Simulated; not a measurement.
**Barriers and T(E) in SiC/AlN/Hf**

Aim: where the metal's Fermi level sits in the semiconductor's gap in SiC/AlN/Hf, and what the stack passes. The semiconductor is SiC zinc blende(111), undoped, with its far face capped by hydrogen, and the metal is Hf hcp(0001), with AlN wurtzite(0001) between them (whole bilayers). After relaxation the nearest pair at the metal is Hf–Al at 3.08 Å, at a slant. The common net has a side of 3.13 Å, which strains the semiconductor by +1.1 %, the layer between by +0.0 % and the metal by -2.2 %, against typed lattice constants near PBE's. The first steps treat the bulk crystals alone.

Method: PBE DFT, plane waves, PAW files, in the first sound run; inputs show where later runs differ.

## Step 1: The starting structure

The structure is trigonal, space group R3m (No. 160). The conventional cell has a = 3.130 Å, b = 3.130 Å, c = 7.530 Å, α = 90.00°, β = 90.00°, γ = 120.00°. Si has 4 C at 1.88 to 1.91 Å nearest. Nearest to C lie 4 Si at 1.88 to 1.91 Å. Farther neighbours are not listed.

## Step 2: Layer spacing of the electrode, 6 atoms, electrode SiC zinc blende(111)

The electrode is held to the junction's net and relaxed along the normal; its spacing is used for the ideal lead layers.

input.yaml reads:

```yaml
crystal:
  lattice:
    - [3.13, 0.0, 0.0]
    - [-1.565, 2.7106595138, 0.0]
    - [0.0, 0.0, 7.5300182867]
  atoms:
    - { symbol: Si, position: [0.0, 0.0, 0.0] }
    - { symbol: C, position: [0.0, 0.0, 0.25] }
    - { symbol: Si, position: [0.3333333333, 0.6666666667, 0.3333333333] }
    - { symbol: C, position: [0.3333333333, 0.6666666667, 0.5833333333] }
    - { symbol: Si, position: [0.6666666667, 0.3333333333, 0.6666666667] }
    - { symbol: C, position: [0.6666666667, 0.3333333333, 0.9166666667] }
kpoints:
  mp_grid: { grid: [12, 12, 4] }
scf:
  occupations: { method: fermi_dirac, width: 0.1 }
  max_iter: 150
hamiltonian:
  xc: pbe
relax:
  f_tol: 0.01
  max_steps: 40
  cell: { fix: [a, b, angles] }
```

The run is started by

```
dft run input.yaml --threads 4 --pin off --max-ram 10240MiB --backend cpu --events-out ev --progress --plain --runs-dir out
```

Numbers of over 12 decimals in the logs are rounded to 6 here.

The program printed:

```text
Engine: dft, aarch64-unknown-linux-gnu
Pseudopotentials: kind: paw
Pseudopotential: Si, paw, valence charge 4, recommended cutoff 420 eV (normal), Si.paw
Pseudopotential: C, paw, valence charge 4, recommended cutoff 420 eV (normal), C.paw
Functional definition: PBE
  parameter kappa = 0.804
  parameter beta = 0.066725
  exchange = pbe_x(kappa = kappa, mu = beta*pi^2/3)
  correlation = pbe_c(beta = beta)
Crystal: 6 atoms, lattice volume = 63.887 Å³
Basis set: ecut = 420 eV, 1249 PW (Γ), exchange–correlation on 48×48×108 points (8 copies of the dense FFT grid, shifted against one another)
Bands: 18, of which v1, the nominal top of the filled ones, is band 12 counted from 1 (11 counted from 0)
Symmetry: 18 space group operations
Space group: R3m (ITA 160), of the structure as read, at distance tolerance 4.0e-5 Å
k-points: 69 of 576 (time reversal used)
Non-local potential: Si, projectors of the file, l = 0: 2, l = 1: 2, l = 2: 2
Non-local potential: C, projectors of the file, l = 0: 2, l = 1: 2, l = 2: 1
PAW form: soft (Blöchl's): semilocal exchange-correlation on the pseudo side does not see the compensation charge
PAW one-centre angular grid: Si, 110 points (default); XC on 64 Gauss nodes
PAW one-centre angular grid: C, 110 points (default); XC on 64 Gauss nodes
Initial density: superposition of atomic densities (neutral atoms: chi_scale 0, normalization atom), corrected by the library's trained network
Initial wavefunctions: pseudopotential atomic-orbital guess
Functional: x = pbe(κ = 0.804, μ = 0.219515), c = pbe(β = 0.066725)
SCF iter   1: F=—  HF=-2661.450755 eV  |F-HF|=—  |Δ(HF+E_count)|=         —  Δρ=2.50e-3  dr2=4.37e-3  ethr=1.77e-3  ⟨swp⟩=5.8  Hψ=7135  notcnv=0
preconditioner: auto → none  [insulator: Δε(μ)=1.293 eV  Ē_g=11.748 eV  σ=0.100 eV  W_gap=1.00  n_scr=4 (ndim 8)  ℏωp=22.8 eV  f_vac=0.000  D(μ)=0.00/eV (n_scr^D=0)  ε∞_Penn≈4.8]
SCF iter   2: F=—  HF=-2661.450640 eV  |F-HF|=—  |Δ(HF+E_count)|=   1.14e-4  Δρ=5.61e-4  dr2=6.53e-5  ethr=1.82e-5  ⟨swp⟩=2.3  Hψ=2602  notcnv=0
SCF iter   3: F=—  HF=-2661.450788 eV  |F-HF|=—  |Δ(HF+E_count)|=   1.48e-4  Δρ=2.61e-4  dr2=1.34e-5  ethr=2.72e-7  ⟨swp⟩=2.7  Hψ=1977  notcnv=0
iter 4 did not close the SCF: its close was put off for the readings that it lacked (scf_convergence_deferred on its scf_iter line)
SCF iter   4: F=-2661.450835 eV  HF=-2661.450835 eV  |F-HF|=2.03e-7  |Δ(HF+E_count)|=   4.70e-5  Δρ=1.40e-5  dr2=5.47e-8  ethr=5.56e-8  ⟨swp⟩=2.0  Hψ=1942  notcnv=0
iter 5 did not close the SCF: its close was put off for the readings that it lacked (scf_convergence_deferred on its scf_iter line)
SCF iter   5: F=-2661.450835 eV  HF=-2661.450835 eV  |F-HF|=9.85e-10  |Δ(HF+E_count)|=   2.30e-7  Δρ=1.55e-6  dr2=1.00e-9  ethr=2.28e-10  ⟨swp⟩=2.0  Hψ=1982  notcnv=0
SCF iter   6: F=-2661.450835 eV  HF=-2661.450835 eV  |F-HF|=2.73e-11  |Δ(HF+E_count)|=   1.17e-9  Δρ=2.57e-7  dr2=2.71e-11  ethr=4.17e-12  ⟨swp⟩=1.3  Hψ=3489  notcnv=0
SCF 1 converged in 6 iterations: F = -2661.450835 eV  dr2 = 2.71e-11
  greatest PAW one-centre occupation: 0.642 electrons in one spin orbital (limit 2), on the C atom at site 5 (counted from 0), in its partial waves of l = 0
relax step   1: F+E_penalty+E_count = -2661.45083528 eV  Δ(F+E_penalty+E_count) = +0.000e0 eV  max|allowed force component| = 1.587e-1 eV/Å  Δτ_max = 0.0000 Å  P = -2.769 GPa  Ω = 63.887 Å³  fix = [a, b, alpha, beta, gamma]  reactions: a -5.850, b -5.850 GPa  (6 SCF iters, dr2 threshold 1.00e-7 eV, accepted)
Crystal: 6 atoms, lattice volume = 64.121 Å³
Initial density: handed on by an earlier stage of this run
Initial wavefunctions: those handed on with the density
iter 1 solved again at ethr=3.22e-6 eV; its pass at ethr=3.10e-3 eV (dr2=7.73e-4 eV) is discarded
SCF iter   1: F=—  HF=-2661.453938 eV  |F-HF|=—  |Δ(HF+E_count)|=         —  Δρ=1.08e-3  dr2=8.32e-4  ethr=3.22e-6  ⟨swp⟩=2.8  Hψ=6960  notcnv=0
preconditioner: auto → none  [insulator: Δε(μ)=1.323 eV  Ē_g=11.728 eV  σ=0.100 eV  W_gap=1.00  n_scr=4 (ndim 8)  ℏωp=22.7 eV  f_vac=0.000  D(μ)=0.00/eV (n_scr^D=0)  ε∞_Penn≈4.8]
SCF iter   2: F=—  HF=-2661.453670 eV  |F-HF|=—  |Δ(HF+E_count)|=   2.68e-4  Δρ=2.67e-4  dr2=3.50e-5  ethr=3.22e-6  ⟨swp⟩=2.0  Hψ=1883  notcnv=0
SCF iter   3: F=—  HF=-2661.453676 eV  |F-HF|=—  |Δ(HF+E_count)|=   5.69e-6  Δρ=7.30e-5  dr2=1.75e-6  ethr=1.46e-7  ⟨swp⟩=2.7  Hψ=2095  notcnv=0
iter 4 did not close the SCF: its close was put off for the readings that it lacked (scf_convergence_deferred on its scf_iter line)
SCF iter   4: F=-2661.453676 eV  HF=-2661.453676 eV  |F-HF|=3.54e-8  |Δ(HF+E_count)|=   1.54e-7  Δρ=1.32e-5  dr2=4.44e-8  ethr=7.30e-9  ⟨swp⟩=2.1  Hψ=2072  notcnv=0
iter 5 did not close the SCF: its close was put off for the readings that it lacked (scf_convergence_deferred on its scf_iter line)
SCF iter   5: F=-2661.453676 eV  HF=-2661.453676 eV  |F-HF|=9.45e-10  |Δ(HF+E_count)|=   3.92e-8  Δρ=1.58e-6  dr2=8.44e-10  ethr=1.85e-10  ⟨swp⟩=2.9  Hψ=2214  notcnv=0
SCF iter   6: F=-2661.453676 eV  HF=-2661.453676 eV  |F-HF|=2.50e-11  |Δ(HF+E_count)|=   1.09e-9  Δρ=2.50e-7  dr2=1.80e-11  ethr=3.52e-12  ⟨swp⟩=1.0  Hψ=3512  notcnv=0
SCF 2 converged in 6 iterations: F = -2661.453676 eV  dr2 = 1.80e-11
  greatest PAW one-centre occupation: 0.641 electrons in one spin orbital (limit 2), on the C atom at site 5 (counted from 0), in its partial waves of l = 0
relax step   2: F+E_penalty+E_count = -2661.45367610 eV  Δ(F+E_penalty+E_count) = -2.841e-3 eV  max|allowed force component| = 1.291e-1 eV/Å  Δτ_max = 0.0002 Å  P = -3.541 GPa  Ω = 64.121 Å³  energy of the carried Pulay correction = -4.080e-4 eV  fix = [a, b, alpha, beta, gamma]  reactions: a -5.978, b -5.978 GPa  (6 SCF iters, dr2 threshold 6.00e-7 eV, accepted)
Crystal: 6 atoms, lattice volume = 64.234 Å³
iter 1 solved again at ethr=1.51e-6 eV; its pass at ethr=3.10e-3 eV (dr2=3.63e-4 eV) is discarded
SCF iter   1: F=—  HF=-2661.455044 eV  |F-HF|=—  |Δ(HF+E_count)|=         —  Δρ=8.08e-4  dr2=4.12e-4  ethr=1.51e-6  ⟨swp⟩=2.8  Hψ=6836  notcnv=0
preconditioner: auto → none  [insulator: Δε(μ)=1.317 eV  Ē_g=11.717 eV  σ=0.100 eV  W_gap=1.00  n_scr=4 (ndim 8)  ℏωp=22.7 eV  f_vac=0.000  D(μ)=0.00/eV (n_scr^D=0)  ε∞_Penn≈4.8]
SCF iter   2: F=—  HF=-2661.454916 eV  |F-HF|=—  |Δ(HF+E_count)|=   1.28e-4  Δρ=2.24e-4  dr2=2.25e-5  ethr=1.51e-6  ⟨swp⟩=2.4  Hψ=1946  notcnv=0
SCF iter   3: F=—  HF=-2661.454908 eV  |F-HF|=—  |Δ(HF+E_count)|=   7.34e-6  Δρ=5.01e-5  dr2=7.55e-7  ethr=9.39e-8  ⟨swp⟩=2.6  Hψ=2031  notcnv=0
iter 4 did not close the SCF: its close was put off for the readings that it lacked (scf_convergence_deferred on its scf_iter line)
SCF iter   4: F=-2661.454908 eV  HF=-2661.454908 eV  |F-HF|=4.44e-9  |Δ(HF+E_count)|=   1.24e-8  Δρ=1.01e-5  dr2=3.06e-8  ethr=3.15e-9  ⟨swp⟩=2.1  Hψ=2056  notcnv=0
iter 5 did not close the SCF: its close was put off for the readings that it lacked (scf_convergence_deferred on its scf_iter line)
SCF iter   5: F=-2661.454908 eV  HF=-2661.454908 eV  |F-HF|=3.05e-10  |Δ(HF+E_count)|=   8.14e-9  Δρ=9.72e-7  dr2=3.15e-10  ethr=1.28e-10  ⟨swp⟩=2.2  Hψ=2076  notcnv=0
SCF iter   6: F=-2661.454908 eV  HF=-2661.454908 eV  |F-HF|=1.00e-11  |Δ(HF+E_count)|=  3.51e-10  Δρ=1.73e-7  dr2=7.75e-12  ethr=1.31e-12  ⟨swp⟩=1.0  Hψ=3510  notcnv=0
SCF 3 converged in 6 iterations: F = -2661.454908 eV  dr2 = 7.75e-12
relax step   3: F+E_penalty+E_count = -2661.45490844 eV  Δ(F+E_penalty+E_count) = -1.232e-3 eV  max|allowed force component| = 4.503e-2 eV/Å  Δτ_max = 0.0018 Å  P = -3.928 GPa  Ω = 64.234 Å³  energy of the carried Pulay correction = -6.056e-4 eV  fix = [a, b, alpha, beta, gamma]  reactions: a -5.934, b -5.934 GPa  (6 SCF iters, dr2 threshold 6.00e-7 eV, accepted)
[...]
relax step   4: F+E_penalty+E_count = -2661.45508224 eV  Δ(F+E_penalty+E_count) = -1.738e-4 eV  max|allowed force component| = 3.454e-3 eV/Å  Δτ_max = 0.0011 Å  P = -3.924 GPa  Ω = 64.230 Å³  energy of the carried Pulay correction = -5.979e-4 eV  fix = [a, b, alpha, beta, gamma]  reactions: a -5.868, b -5.868 GPa  (6 SCF iters, dr2 threshold 1.27e-7 eV, accepted)
Initial wavefunctions: pseudopotential atomic-orbital guess (no wavefunctions were taken with the density)
iter 1 solved again at ethr=7.88e-8 eV; its pass at ethr=3.10e-3 eV (dr2=1.89e-5 eV) is discarded
SCF iter   1: F=—  HF=-2661.455671 eV  |F-HF|=—  |Δ(HF+E_count)|=         —  Δρ=2.97e-5  dr2=8.41e-8  ethr=7.88e-8  ⟨swp⟩=3.0  Hψ=10496  notcnv=0
preconditioner: auto → none  [insulator: Δε(μ)=1.313 eV  Ē_g=11.720 eV  σ=0.100 eV  W_gap=1.00  n_scr=4 (ndim 8)  ℏωp=22.7 eV  f_vac=0.000  D(μ)=0.00/eV (n_scr^D=0)  ε∞_Penn≈4.8]
SCF iter   2: F=—  HF=-2661.455699 eV  |F-HF|=—  |Δ(HF+E_count)|=   2.79e-5  Δρ=1.45e-5  dr2=1.65e-8  ethr=3.51e-10  ⟨swp⟩=2.0  Hψ=2068  notcnv=0
SCF iter   3: F=—  HF=-2661.455699 eV  |F-HF|=—  |Δ(HF+E_count)|=   6.82e-8  Δρ=3.84e-6  dr2=1.16e-9  ethr=6.89e-11  ⟨swp⟩=2.6  Hψ=2028  notcnv=0
iter 4 did not close the SCF: its close was put off for the readings that it lacked (scf_convergence_deferred on its scf_iter line)
SCF iter   4: F=-2661.455699 eV  HF=-2661.455699 eV  |F-HF|=2.27e-12  |Δ(HF+E_count)|=   5.40e-9  Δρ=3.51e-7  dr2=4.05e-11  ethr=4.83e-12  ⟨swp⟩=2.0  Hψ=2053  notcnv=0
iter 5 did not close the SCF: its close was put off for the readings that it lacked (scf_convergence_deferred on its scf_iter line)
SCF iter   5: F=-2661.455699 eV  HF=-2661.455699 eV  |F-HF|=4.55e-13  |Δ(HF+E_count)|=  6.37e-12  Δρ=9.16e-8  dr2=2.02e-12  ethr=1.00e-12  ⟨swp⟩=1.0  Hψ=1242  notcnv=0
iter 6 did not close the SCF: its close was put off for the readings that it lacked (scf_convergence_deferred on its scf_iter line)
SCF iter   6: F=-2661.455699 eV  HF=-2661.455699 eV  |F-HF|=0.00e0  |Δ(HF+E_count)|=  1.36e-12  Δρ=2.14e-8  dr2=1.05e-13  ethr=1.00e-12  ⟨swp⟩=1.0  Hψ=1242  notcnv=0
iter 7 did not close the SCF: its close was put off for the readings that it lacked (scf_convergence_deferred on its scf_iter line)
SCF iter   7: F=-2661.455699 eV  HF=-2661.455699 eV  |F-HF|=0.00e0  |Δ(HF+E_count)|=  4.55e-13  Δρ=3.15e-9  dr2=2.60e-15  ethr=1.00e-12  ⟨swp⟩=1.0  Hψ=1242  notcnv=0
SCF iter   8: F=-2661.455699 eV  HF=-2661.455699 eV  |F-HF|=4.55e-13  |Δ(HF+E_count)|=    0.00e0  Δρ=1.13e-9  dr2=2.81e-16  ethr=1.00e-12  ⟨swp⟩=1.0  Hψ=2760  notcnv=0
SCF 5 converged in 8 iterations: F = -2661.455699 eV  dr2 = 2.81e-16
relax step   5: F+E_penalty+E_count = -2661.45569892 eV  Δ(F+E_penalty+E_count) = -6.167e-4 eV  max|allowed force component| = 3.473e-3 eV/Å  Δτ_max = 0.0000 Å  P = -3.908 GPa  Ω = 64.230 Å³  fix = [a, b, alpha, beta, gamma]  reactions: a -5.860, b -5.860 GPa  stress off target by 3.70e-3 GPa on what of the cell is left free  SCF on the basis re-selected at this cell (its energy is not comparable with the rows above)  (8 SCF iters)
basis re-selected at this cell: Δ(F+E_penalty+E_count) = -6.167e-4 eV, ΔP = +0.016 GPa vs the last step (what re-selecting the basis moved, of the pressure what is left beyond the Pulay correction that the steps carried, after the strain that the cell walked since its last selection, with what the two solves' SCF thresholds leave and, on support functions, any second-order correction that the steps lacked; it is no m [...]
SCF converged after 8 iterations
Free energy (F): -2661.455699 eV
Harris-Foulkes:  -2661.455699 eV  (|F-HF|=4.55e-13)
Internal energy: -2661.455645 eV  (E = F + TS)
E sigma→0 (E₀):  -2661.455672 eV
Entropy (-TS):   -0.000054 eV (-0.009 meV/atom)
Fermi energy:    9.845764 eV
--- Per-component energies (eV) ---
  E_band       = 78.020619
  E_kinetic    = 401.698996
  E_local      = -319.479565  (includes V_loc(G=0)·N_el)
  E_nonlocal   = 154.313403
  E_hartree    = 97.189972
  E_xc         = -314.696656
  E_vxc        = -325.747184  (∫ρ·V_xc dr)
  E_paw        = -1835.796620  (= ΣΔE_a)
  E_vpaw       = -27.145012  (= ΣTr[D̂ρ^β])
  E_aug_tail   = 0.000037  (compensation charges beyond the density's cutoff)
  E_ewald      = -844.685212
  E_smearing   = -0.000054  (= −TS)
  E_closure    = 0.000000  (closes the sum)
  Σ components = -2661.455699   (vs F -2661.455699, Δ=0.00e0)
--- Forces (eV/Å), atoms counted from 1 ---
  atom   1  Si     0.00000000     0.00000000    -0.00347252
  atom   2  C     -0.00000000    -0.00000000     0.00347251
  atom   3  Si     0.00000000     0.00000000    -0.00347252
  atom   4  C     -0.00000000    -0.00000000     0.00347251
  atom   5  Si     0.00000000     0.00000000    -0.00347252
  atom   6  C      0.00000000    -0.00000000     0.00347251
  max |Σ_I F_I| component: 4.43e-8 eV/Å
--- Stress (GPa, compression-positive) ---
       -5.860008      -0.000000       0.000000
        0.000000      -5.860008       0.000000
        0.000000       0.000000      -0.003698
  P = ⅓ Tr σ = -3.9079 GPa (-39.079 kbar)
--- Relaxed structure (4 steps of the walk, 4 accepted, 1 SCFs on fresh bases) ---
  F+E_penalty+E_count = -2661.45569892 eV   max|allowed force component| = 3.473e-3 eV/Å   (the final SCF, on the basis selected at the relaxed cell)
  cell:  # Å, volume = 64.2298 Å³
    - [3.130000, 0, 0]
    - [-1.565000, 2.710660, 0]
    - [0, 0, 7.570370]
  atoms:
    - { symbol: Si, position: [0, 0, -0.000359362] }
    - { symbol: C, position: [0, 0, 0.250359] }
    - { symbol: Si, position: [0.333333, 0.666667, 0.332974] }
    - { symbol: C, position: [0.333333, 0.666667, 0.583693] }
    - { symbol: Si, position: [0.666667, 0.333333, 0.666307] }
    - { symbol: C, position: [0.666667, 0.333333, 0.917026] }
```

Wall time 11 s (4 threads of Arm Neoverse V1, shared host); peak memory 0.43 GiB.

Step by step:

```csv
step,energy less that of the first step (eV),largest force component (eV/Å),pressure (GPa),volume (Å³)
1,0.0000,0.1587,-2.77,63.89
2,-0.0028,0.1291,-3.54,64.12
3,-0.0041,0.0450,-3.93,64.23
4,-0.0042,0.0035,-3.92,64.23
5*,-0.0049,0.0035,-3.91,64.23
```

Relaxation steps marked * repeat the geometry before them on a plane-wave basis chosen anew for their cell, so energy and pressure can jump there.

Forces are held to the 18 operations that the run works with; a distortion that breaks them can't arise in this run.

```csv
"conventional cell, symmetrised",before,after,change
a (Å),3.130,3.130,-0.0 %
b (Å),3.130,3.130,-0.0 %
c (Å),7.530,7.570,+0.5 %
volume (Å³/atom),10.65,10.70,+0.5 %
```

Final coordinates:

```cif
data_structure
_symmetry_space_group_name_H-M 'P 1'
_symmetry_Int_Tables_number 1
_cell_length_a 3.1300
_cell_length_b 3.1300
_cell_length_c 7.5704
_cell_angle_alpha 90.000
_cell_angle_beta 90.000
_cell_angle_gamma 120.000
_cell_volume 64.23
loop_
_atom_site_label
_atom_site_type_symbol
_atom_site_fract_x
_atom_site_fract_y
_atom_site_fract_z
_atom_site_occupancy
Si1 Si 0.00000 0.00000 0.99964 1
C2 C 0.00000 0.00000 0.25036 1
Si3 Si 0.33333 0.66667 0.33297 1
C4 C 0.33333 0.66667 0.58369 1
Si5 Si 0.66667 0.33333 0.66631 1
C6 C 0.66667 0.33333 0.91703 1
```

Numbers from this step:

```
free energy  : -2661.4557 eV
Fermi energy : 9.846 eV
pressure     : -3.908 GPa
```

The relaxation ends with a largest force component of 0.0035 eV/Å.

(Continued in part 2 of 5.)

[Logs are printed without paths, hosts, clocks, repeated set-up lines and the standing remarks that a program may print on its own settings, such as how far it seeks lower states.]

[Hosts, paths, dates, database ids (printed as entryN), source tags and the programs' standing remarks are cut or masked in the printed files.]
